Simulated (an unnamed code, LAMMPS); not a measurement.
# Molecular dynamics of free surface of ionic liquid triethylsulfonium formate with water at 340 K (81 atoms), part 3 of 3

How do the atoms of free surface of ionic liquid triethylsulfonium formate with water at 340 K (81 atoms) move, and what local order do they keep?

unnamed code; Kohn-Sham DFT, PBE+D3(BJ), PAW (set soft_2), plane waves.

The cell: 21 C, 3 S, 50 H and 7 O. The network of contacts between molecules at the start is that of the classical potential that made the cell. Sampling is at Γ alone, for a cell whose shortest periodic width is 9 Å.

So far. Step 4 (Dynamics started at 340 K): Over the second half of 350 fs the temperature averages 438 K with swings of 21 K r.m.s. The conserved energy stays within 0.17 meV/atom, peak to peak. From first frame to last O has the largest mean square displacement, 2.9 Å² at the end; the farthest move is 3.37 Å. The mean temperature of 438 K lies well off the 340 K of the input: without a thermostat, the energy that the start releases heats the cell.

## Step 6: Single point at the last frame

The last frame is solved once more, with the analyses that the dynamics left out.

Input file input.yaml:

```yaml
crystal:
  lattice:
    - [8.57364, 0.0, 0.0]
    - [0.0, 8.57364, 0.0]
    - [0.0, 0.0, 21.34624]
  atoms:
    - { symbol: C, position: [0.48346, 0.34049, 0.49957] }
    - { symbol: C, position: [0.5305, 0.48289, 0.53641] }
    - { symbol: S, position: [0.7217, 0.46034, 0.57362] }
    - { symbol: C, position: [0.74374, 0.6469, 0.61552] }
    - { symbol: C, position: [0.90605, 0.66696, 0.64599] }
    - { symbol: C, position: [0.70387, 0.30722, 0.63044] }
    - { symbol: C, position: [0.84385, 0.18616, 0.6339] }
    - { symbol: H, position: [0.55561, 0.33505, 0.45564] }
    - { symbol: H, position: [0.48093, 0.22739, 0.52004] }
    - { symbol: H, position: [0.35565, 0.35411, 0.48399] }
    - { symbol: H, position: [0.55868, 0.60294, 0.51335] }
    - { symbol: H, position: [0.44832, 0.52225, 0.57196] }
    - { symbol: H, position: [0.64948, 0.62887, 0.64864] }
    - { symbol: H, position: [0.71326, 0.72902, 0.57519] }
    - { symbol: H, position: [0.98275, 0.7763, 0.63346] }
    - { symbol: H, position: [0.97383, 0.56837, 0.64421] }
    - { symbol: H, position: [0.89574, 0.69491, 0.69456] }
    - { symbol: H, position: [0.67771, 0.34943, 0.67579] }
    - { symbol: H, position: [0.60277, 0.23952, 0.61283] }
    - { symbol: H, position: [0.95488, 0.24081, 0.63416] }
    - { symbol: H, position: [0.8568, 0.11783, 0.5915] }
    - { symbol: H, position: [0.83084, 0.10485, 0.67411] }
    - { symbol: C, position: [0.38084, 0.95699, 0.9433] }
    - { symbol: C, position: [0.41176, 0.78355, 0.9456] }
    - { symbol: S, position: [0.28818, 0.68186, 0.99718] }
    - { symbol: C, position: [0.30459, 0.47456, 0.98555] }
    - { symbol: C, position: [0.2383, 0.40515, 0.92786] }
    - { symbol: C, position: [0.09064, 0.72541, 0.98317] }
    - { symbol: C, position: [0.99811, 0.63565, 0.03601] }
    - { symbol: H, position: [0.30724, 0.97384, 0.9048] }
    - { symbol: H, position: [0.4842, 0.02792, 0.94584] }
    - { symbol: H, position: [0.32994, 0.9876, 0.99033] }
    - { symbol: H, position: [0.53064, 0.74556, 0.96509] }
    - { symbol: H, position: [0.41209, 0.74712, 0.89187] }
    - { symbol: H, position: [0.4265, 0.45318, 0.98304] }
    - { symbol: H, position: [0.2497, 0.42883, 0.02667] }
    - { symbol: H, position: [0.28121, 0.43508, 0.88022] }
    - { symbol: H, position: [0.21913, 0.2736, 0.93318] }
    - { symbol: H, position: [0.1063, 0.42649, 0.92853] }
    - { symbol: H, position: [0.08536, 0.84939, 0.98773] }
    - { symbol: H, position: [0.03951, 0.68978, 0.94107] }
    - { symbol: H, position: [0.89619, 0.70963, 0.04235] }
    - { symbol: H, position: [0.97465, 0.51535, 0.02527] }
    - { symbol: H, position: [0.0646, 0.64346, 0.08159] }
    - { symbol: C, position: [0.51911, 0.98956, 0.77463] }
    - { symbol: C, position: [0.58343, 0.11521, 0.82062] }
    - { symbol: S, position: [0.74758, 0.23787, 0.79449] }
    - { symbol: C, position: [0.70166, 0.40424, 0.8462] }
    - { symbol: C, position: [0.57333, 0.49602, 0.81819] }
    - { symbol: C, position: [0.91576, 0.13801, 0.82984] }
    - { symbol: C, position: [0.0738, 0.19666, 0.79986] }
    - { symbol: H, position: [0.56072, 0.00224, 0.72623] }
    - { symbol: H, position: [0.39085, 0.99615, 0.77418] }
    - { symbol: H, position: [0.53451, 0.87009, 0.78995] }
    - { symbol: H, position: [0.4869, 0.1981, 0.82974] }
    - { symbol: H, position: [0.61652, 0.06337, 0.86704] }
    - { symbol: H, position: [0.66541, 0.34077, 0.89046] }
    - { symbol: H, position: [0.8028, 0.47642, 0.85805] }
    - { symbol: H, position: [0.50808, 0.56549, 0.85318] }
    - { symbol: H, position: [0.64405, 0.56613, 0.7891] }
    - { symbol: H, position: [0.49602, 0.4235, 0.78766] }
    - { symbol: H, position: [0.8824, 0.01771, 0.81583] }
    - { symbol: H, position: [0.91112, 0.14152, 0.87787] }
    - { symbol: H, position: [0.07998, 0.32228, 0.78897] }
    - { symbol: H, position: [0.07325, 0.12101, 0.75964] }
    - { symbol: H, position: [0.1767, 0.15964, 0.8283] }
    - { symbol: O, position: [0.59647, 0.90112, 0.53678] }
    - { symbol: C, position: [0.51862, 0.94183, 0.58755] }
    - { symbol: O, position: [0.54321, 0.89348, 0.64196] }
    - { symbol: H, position: [0.42519, 0.03306, 0.58285] }
    - { symbol: O, position: [0.19209, 0.73134, 0.8405] }
    - { symbol: C, position: [0.12721, 0.74557, 0.78843] }
    - { symbol: O, position: [0.00805, 0.83766, 0.77628] }
    - { symbol: H, position: [0.16269, 0.65401, 0.75012] }
    - { symbol: O, position: [0.95119, 0.03601, 0.0155] }
    - { symbol: C, position: [0.80938, 0.0176, 0.00213] }
    - { symbol: O, position: [0.74004, 0.99671, 0.9509] }
    - { symbol: H, position: [0.72813, 0.01735, 0.04354] }
    - { symbol: O, position: [0.77393, 0.7614, 0.88088] }
    - { symbol: H, position: [0.76766, 0.83971, 0.9127] }
    - { symbol: H, position: [0.84688, 0.78773, 0.84838] }
kpoints:
  mp_grid: { grid: [1, 1, 1] }
hamiltonian:
  xc: pbe
  dispersion: d3bj
scf:
  occupations: { method: fermi_dirac, width: 0.025 }
output:
  forces: true
  populations: intrinsic
  dos:
    method: { smearing: { sigma: 0.08 } }
    de: 0.1
    projected: { site_lists: { C: [C], H: [H], O: [O], S: [S] } }
  eigenvalues: true
  write_density: true
  write_potential: true
  volumetric_format: npy
  elf: true
```

The run is started by

```console
dft run input.yaml --threads 4 --pin off --max-ram 8192MiB --backend cpu --events-out ev --progress --plain --runs-dir out
```

Numbers of over 12 decimals in the logs are rounded to 6 here.

The program printed:

```text
[...]
Crystal: 81 atoms, lattice volume = 1569.105 Å³
Basis set: ecut = 420 eV, 30647 PW (Γ), exchange–correlation on 120×120×288 points (8 copies of the dense FFT grid, shifted against one another)
Bands: 178, of which v1, the nominal top of the filled ones, is band 97 counted from 1 (96 counted from 0)
Symmetry: 1 space group operations
[...]
k-points: 1
[...]
SCF iter   1: F=—  HF=-12746.716649 eV  |F-HF|=—  |Δ(HF+E_count)|=         —  Δρ=4.71e-3  dr2=8.49e-1  ethr=1.77e-3  ⟨swp⟩=6.0  Hψ=862  notcnv=0  defer=36
[...]
SCF iter  10: F=-12746.448556 eV  HF=-12746.448556 eV  |F-HF|=7.02e-9  |Δ(HF+E_count)|=   3.06e-7  Δρ=1.97e-6  dr2=4.34e-8  ethr=5.15e-11  ⟨swp⟩=23.0  Hψ=1760  notcnv=0
SCF 1 converged in 10 iterations: F = -12746.448556 eV  dr2 = 4.34e-8
[...]
WARN: The output density's exchange-correlation potential varies sharply where the density is thin. Do not read a vacuum level from v_tot or v_xc, or from such a field of the output density. On a cell that repeats whose density bears no net charge and no dipole along the vacuum's axis use v_es (v_loc + v_h of the components); [...]
SCF converged after 10 iterations
Free energy (F): -12746.448556 eV
[...]
Internal energy: -12746.448556 eV  (E = F + TS)
E sigma→0 (E₀):  -12746.448556 eV
Fermi energy:    -0.586628 eV
[...]
--- Forces (eV/Å), atoms counted from 1 ---
  atom   1  C     -1.17435236     1.49519562    -2.61538351
  atom   2  C      0.77999848     1.69488264     0.61782138
  atom   3  S      1.18183830    -0.28336998    -0.59460773
  atom   4  C      0.51440071    -0.45632274    -0.97802378
  atom   5  C     -0.60960599     3.38384283    -0.51488774
  atom   6  C      0.50124844    -2.36905497    -1.14127461
  atom   7  C     -1.11448725     0.38437086    -0.23844136
  atom   8  H     -0.49066440    -0.17700141     0.63899140
  atom   9  H      0.52924988    -0.83565472     1.02011391
  atom  10  H      1.31936642     0.15954042     0.25209872
  atom  11  H     -0.58962563    -1.65885880    -0.19852611
  atom  12  H     -0.30357385    -0.31688035     0.47436545
  atom  13  H     -0.22183411     0.88636854     0.33317539
  atom  14  H     -0.00924397    -0.04668227     1.09229343
[...]
atom  80  H      0.31173700     1.45551537     0.53657633
  atom  81  H      0.71010581     0.50544599    -0.29781340
  max |Σ_I F_I| component: 3.86e-5 eV/Å
--- Band table (eV) ---
[...]
--- intrinsic populations: 81 sites ---
  site symbol       q [e]
     0      C      4.5381
     1      C      4.4174
     2      S      5.2926
[...]
80      H      0.6192
  spilling = 0.000000 (of n_electrons = 194.000000)
```

Elapsed: 8.8 s, on 4 threads of Arm Neoverse V2, shared host; peak memory 1.3 GiB.

The program notes that the exchange-correlation potential is rough where the density is thin.

The run gave:

* free energy: -12746.4486 eV
* free energy per atom: -157.3636 eV/atom
* SCF cycles: 10
* r.m.s. force component: 0.996 eV/Å
* longest force: 4.117 eV/Å
* Fermi energy: -0.5866 eV
* gap (highest filled to lowest empty level): 3.004 eV

Neighbours are counted within 1.34 Å (H-C), 1.21 Å (H-O), 1.85 Å (C-C), 1.73 Å (C-O), 2.21 Å (C-S), the cutoffs taken from the dynamics.

Length of the force by element and coordination:

| element | coordination | atoms | mean length of the force (eV/Å) | spread | least | most |
| --- | --- | --- | --- | --- | --- | --- |
| C | all | 21 | 2.32 | 1.00 | 0.773 | 4.12 |
| C | 3 | 3 | 2.19 | 0.364 | 1.69 | 2.56 |
| C | 4 | 18 | 2.35 | 1.07 | 0.773 | 4.12 |
| H | all | 50 | 1.12 | 0.619 | 0.232 | 2.82 |
| O | all | 7 | 1.44 | 0.980 | 0.350 | 2.69 |
| O | 1 | 6 | 1.23 | 0.903 | 0.350 | 2.51 |
| O | 2 | 1 | 2.69 | 0 | 2.69 | 2.69 |
| S | all | 3 | 0.915 | 0.356 | 0.480 | 1.35 |

Intrinsic-atomic-orbital charges by element and coordination:

| element | coordination | atoms | mean charge (e) | spread | least | most |
| --- | --- | --- | --- | --- | --- | --- |
| C | all | 21 | -0.361 | 0.296 | -0.569 | 0.362 |
| C | 3 | 3 | 0.352 | 0.0116 | 0.336 | 0.362 |
| C | 4 | 18 | -0.479 | 0.06 | -0.569 | -0.391 |
| H | all | 50 | 0.198 | 0.054 | 0.0418 | 0.381 |
| O | all | 7 | -0.646 | 0.0904 | -0.862 | -0.586 |
| O | 1 | 6 | -0.610 | 0.0217 | -0.642 | -0.586 |
| O | 2 | 1 | -0.862 | 0 | -0.862 | -0.862 |
| S | all | 3 | 0.738 | 0.0476 | 0.701 | 0.805 |

Density of states as counts of states in windows of 1 eV (from the Fermi level), total and the larger projections:

```csv
from (eV),to (eV),total,C p,H s,O p,S p
-10,-9,15.2,6.9,3.4,1.5,1.3
-9,-8,17.4,10.5,4.0,0.6,1.7
-8,-7,14.2,8.5,3.3,1.4,0.3
-7,-6,29.2,15.7,6.4,4.5,1.1
-6,-5,28.8,14.1,7.0,4.8,1.8
-5,-4,11.4,3.6,2.6,1.9,2.7
-4,-3,0.8,0.0,0.0,0.8,0.0
-3,-2,9.1,0.2,0.1,8.7,0.0
-2,-1,10.0,0.2,1.0,8.5,0.0
-1,1,0.0,0.0,0.0,0.0,0.0
1,2,5.4,1.5,0.5,0.0,1.8
2,3,15.6,3.2,2.9,0.2,2.4
3,4,22.4,5.3,4.4,1.8,0.8
4,5,28.2,3.8,6.4,0.4,0.3
```

The curve was stored every 0.100 eV, coarse against its broadening of 0.08 eV, so these counts are rough.

Between -23 and -10 eV lie 58 more states.

The levels nearest the highest filled one (over half full), pooled over k-points and spins:

```
level less the highest filled one (eV)  occupation
                                -0.621           2
                                -0.452           2
                                -0.285           2
                                -0.241           2
                               -0.0555           2
                                     0           2
                                  3.00           0
                                  3.15           0
                                  3.44           0
                                  3.57           0
                                  3.60           0
                                  3.67           0
```

Planar average of the electrostatic potential energy along the normal, with the Fermi level as zero, after a running mean with a triangular window 4 Å wide at its base:

| height (Å) | potential energy (eV) |
| --- | --- |
| 0.0 | -1.54 |
| 0.6 | -0.50 |
| 1.2 | 0.85 |
| 1.8 | 2.03 |
| 2.4 | 2.78 |
| 3.0 | 3.12 |
| 3.7 | 3.23 |
| 4.3 | 3.26 |
| 4.9 | 3.28 |
| 5.5 | 3.29 |
| 6.1 | 3.31 |
| 6.7 | 3.32 |
| 7.3 | 3.33 |
| 7.9 | 3.33 |
| 8.4 | 3.27 |
| 9.0 | 3.09 |
| 9.6 | 2.70 |
| 10.2 | 2.10 |
| 11.0 | 1.10 |
| 11.6 | 0.28 |
| 12.2 | -0.49 |
| 12.7 | -0.89 |
| 13.3 | -0.77 |
| 13.9 | -0.04 |
| 14.5 | 0.88 |
| 15.1 | 1.15 |
| 15.7 | 0.52 |
| 16.3 | -0.88 |
| 16.9 | -2.10 |
| 17.5 | -2.42 |
| 18.2 | -1.73 |
| 18.8 | -1.05 |
| 19.4 | -0.95 |
| 20.0 | -1.41 |
| 20.6 | -1.81 |
| 21.2 | -1.69 |

Electrostatic potential energy in the cb plane at fractional x = 0.722, with atoms of S and C and H and O within 0.2 Å of it. With pseudopotentials it is smooth inside the atoms' cores, unlike the true potential.

Ten even steps from '0' (-40 eV) to '9' (4 eV), each cell a mean:
```
99999999999999999999999999999999999999971017
99999999999999999999999999999999999999986579
99999999999999999999999999999999999999888999
99999999999999999999999999999999999987768999
99999999999999999997899999999999999942588999
99999999999999999961578899999999999831489999
99999999999999999961323689999999999975899999
99999999999999999987200389999999999999999999
99999999999999999887300489999999999999999999
99999999999999998876544789999998899999999999
99999999999999998620257899999998888889999999
99999999999999997301037899999999886578999999
99999999999999997301037889999999861037999999
99999999999999998510146788899998840007899999
99999999999999998864531255889987751037889999
99999999999999999888610037899863135678889999
99999999999999999998730058999830004788899999
99999999999999999999875688999720004889999999
99999999999999999999988889999840016899999999
99999999999999999999999999999875467899999999
99999999999999999999999999999988888999999898
99999999999999999999999999999999889999984247
99999999999999999999999999999999999999970006
```
Columns run along c (16.0 Å, from fractional 0.25 to 1.00 of the cell; values clipped at the 3rd and 97th percentile), rows up along b (8.6 Å). Atoms in or near the plane, at fractional coordinates: S at (0.57, 0.46), C at (0.62, 0.65), C at (0.63, 0.31), H at (0.58, 0.73), C at (0.85, 0.40), O at (0.95, 0.00).

ELF in the cb plane at fractional x = 0.722, with atoms of S and C and H and O within 0.2 Å of it. It is the smooth field of the valence electrons, not physical close to the nuclei.

Ten even steps from '0' (0.00 × 1e-1) to '9' (9.90 × 1e-1), each cell a mean:
```
00000000000000134431000000000000000000377675
00000000000000135652000000000000000000147874
00000000000000135641000110000000001244323442
00000000000000124321000000000000003677762110
00000000000000011125631000000000014788762000
00000000000000000289974210000000014788752000
00000000000000000499985541000000003788851000
00000000000000000268844873000012100367741000
00000000000000000025635884000158610012220000
00000000000000001247876662000289720000000000
00000000000000014666885210000156412342000000
00000000000000036841574100000011135774100000
00000000000000048850475224300000245565321000
00000000000000037875887689820011353257764100
00000000011100015777885699921466786479997200
00000000022210001333551389712898898679995100
00000000011100000001454465205996367435641000
00000000000000000000256641005995146300000000
00000000000000000000134421004887676200000110
00000000000000000000012222101466664100013321
00000000000000000000001134100012332110046653
00000000000000000000000011000000001110278775
00000000000000122210000000000000000000387565
```
Columns run along c (16.0 Å, from fractional 0.25 to 1.00 of the cell), rows up along b (8.6 Å). Atoms in or near the plane, at fractional coordinates: S at (0.57, 0.46), C at (0.62, 0.65), C at (0.63, 0.31), H at (0.58, 0.73), C at (0.85, 0.40), O at (0.95, 0.00).

Mean intrinsic-atomic-orbital charges: C -0.36, H +0.20, O -0.65, S +0.74 e.

The surroundings of C27, which bears the longest force, nearest first, numbered as they follow in the input and with coordinates relative to it.

```
atom      x      y      z  distance (Å)  bonds  intrinsic-atomic-orbital charge (e)     Fx     Fy  Fz (eV/Å)
 C27   0.00   0.00   0.00          0.00      4                                -0.50  -3.66  -1.69      -0.83
 H37   0.37   0.26  -1.02          1.11      1                                 0.19   0.07   0.09       0.84
 H38  -0.16  -1.13   0.11          1.15      1                                 0.19   1.12   1.00      -0.06
 H39  -1.13   0.18   0.01          1.15      1                                 0.17   1.08   0.46      -0.43
 C26   0.57   0.60   1.23          1.48      4                                -0.46   0.32   0.40      -1.21
 H35   1.61   0.41   1.18          2.04      1                                 0.22   1.39  -0.15       0.76
 H36   0.10   0.20   2.11          2.12      1                                 0.23  -0.07  -0.48       0.77
 S25   0.43   2.37   1.48          2.83      3                                 0.80  -0.27   0.16       0.36
 H41  -1.70   2.44   0.28          2.99      1                                 0.23  -0.05  -0.33      -2.03
 H66  -0.53  -2.10  -2.13          3.04      1                                 0.18  -0.65   0.26      -0.06
```

The column of bonds counts only the pairs H-C within 1.34 Å, H-O within 1.21 Å, C-C within 1.85 Å, C-O within 1.73 Å, C-S within 2.21 Å; other neighbours, such as metal atoms beside each other in a compound, aren't counted, and periodic images can show an atom twice.

## Step 7: Outcome

```
mean temperature, second half                                : 437.9 K
temperature swing, second half                               : 21 K
slope of the conserved energy against time, by least squares : -0.0033 meV/atom/ps
free energy per atom                                         : -157.3636 eV/atom
r.m.s. force component                                       : 0.996 eV/Å
gap (highest filled to lowest empty level)             : 3.004 eV
wall time of the 3 DFT runs                                  : 32 min
```

**Reading.** Over the second half of 350 fs the temperature averages 438 K with swings of 21 K r.m.s. The conserved energy stays within 0.17 meV/atom, peak to peak. The mean temperature of 438 K lies well off the 340 K of the input: without a thermostat, the energy that the start releases heats the cell. The run spans 0.35 ps, too short for its means to be equilibrium values. With the cutoffs above, 86 % of C atoms have 4, all H atoms have 1, 86 % of O atoms have 1 and all S atoms have 3 bonded neighbours. The highest filled and lowest empty levels differ by 3.00 eV (at Γ alone); a semilocal functional tends to put such gaps too low.

**Limits.** The network of contacts between molecules at the start is that of the classical potential that made the cell; DFT moved the atoms only locally, and no bond changed.

[Logs are printed without paths, hosts, clocks, repeated set-up lines and the standing remarks that a program may print on its own settings, such as how far it seeks lower states.]

[Hosts, paths, dates, database ids (printed as entryN), source tags and the programs' standing remarks are cut or masked in the printed files.]
